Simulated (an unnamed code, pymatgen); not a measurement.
# CdGa₂Mo₄: how the pattern answers Al in place of Ga

Space group I-4 (no. 82), a = 5.3238 Å, c = 11.0615 Å.

```
site  atom       x       y       z
  2a    Cd       0       0       0
  8g    Mo  0.2304  0.8940  0.2971
  2b    Ga     1/2     1/2       0
  2c    Ga       0     1/2     1/4
```

A made-up structure: cell and coordinates come from a PBE relaxation of a made-up starting structure.

Simulated with pymatgen: kinematic powder X-ray diffraction, neutral independent atoms without anomalous dispersion, Lorentz-polarisation factor of an unpolarised beam without monochromator; no thermal factor. In this Laue class inequivalent planes fall at the same angle; a line is named by one strong member, which may differ between radiations.

Radiation: Cu Kα (mean) X-rays, λ = 1.54184 Å; lines of intensity 0.5 or more. Sites are counted in the order of the table. The series: Al in place of Ga, at the fixed cell. At x = 0.5 the mixed sites hold 0.5 Ga, 0.5 Al (multiplicity 2); 0.5 Ga, 0.5 Al (multiplicity 2), and the other members scale with x.

The cell is held, so positions stay and only intensities move (strongest line of each pattern = 100).

| 2θ (°) | hkl | x = 0 | 0.05 | 0.5 |
| --- | --- | --- | --- | --- |
| 16.02 | 002 | 51.5 | 51.8 | 54.4 |
| 18.50 | 101 | 9.2 | 9.9 | 19.4 |
| 23.63 | 110 | 21.1 | 21.2 | 22.2 |
| 28.69 | 112 | 78.7 | 76.9 | 60.8 |
| 29.47 | 103 | 33.5 | 34.7 | 46.0 |
| 32.37 | 004 | 33.8 | 33.2 | 28.0 |
| 33.67 | 200 | 5.0 | 4.7 | 2.0 |
| 37.50 | 202 | 38.7 | 39.0 | 40.9 |
| 38.69 | 121 | 100.0 | 100.0 | 100.0 |
| 40.48 | 114 | 28.5 | 28.7 | 30.1 |
| 44.34 | 105 | 7.3 | 7.1 | 4.9 |
| 45.34 | 123 | 42.1 | 41.7 | 37.8 |
| 47.41 | 204 | 24.5 | 24.1 | 20.9 |
| 48.36 | 220 | 3.8 | 3.6 | 2.1 |
| 49.44 | 006 | 2.2 | 2.3 | 2.4 |

Among lines that reach an intensity of 2 and stay in both lists, at x = 0.5 101 rises most in proportion (9.2 to 19.4) and 200 falls most (5.0 to 2.0). Each list is scaled to its own strongest line, so a change of that line moves all others; ratios of lines are what counts.

The contrast between Ga and Al is 18 electrons for X-rays and 3.84 fm for neutrons (7.288 and 3.449 fm).

Q: Read x from I(101) = 14.41, I(200) = 3.04.

The ratio I(101)/I(200) runs 1.823 at 0, 2.109 at 0.05, 9.888 at 0.5. The sample's 4.740 interpolates to 0.286 on a logarithmic scale of the ratio; the value used was 0.3.

Measured cost of this study's runs, whether or not they are used above (CdGa2Mo4), all on 4 threads of Arm Neoverse V2, shared host:

| program | run | level | atoms | k-mesh | cutoff | runs | wall time |
| --- | --- | --- | --- | --- | --- | --- | --- |
| pymatgen | X-ray powder pattern | – | – | – | – | 3 | 1.1 to 1.2 s each |
| unnamed code | cell relaxation | PBE | 7 | 7×7×7 | 420 eV | 1 | 2.3 min |

[Logs are printed without paths, hosts, clocks, repeated set-up lines and the standing remarks that a program may print on its own settings, such as how far it seeks lower states.]

[A formula made up here can match a known compound.]
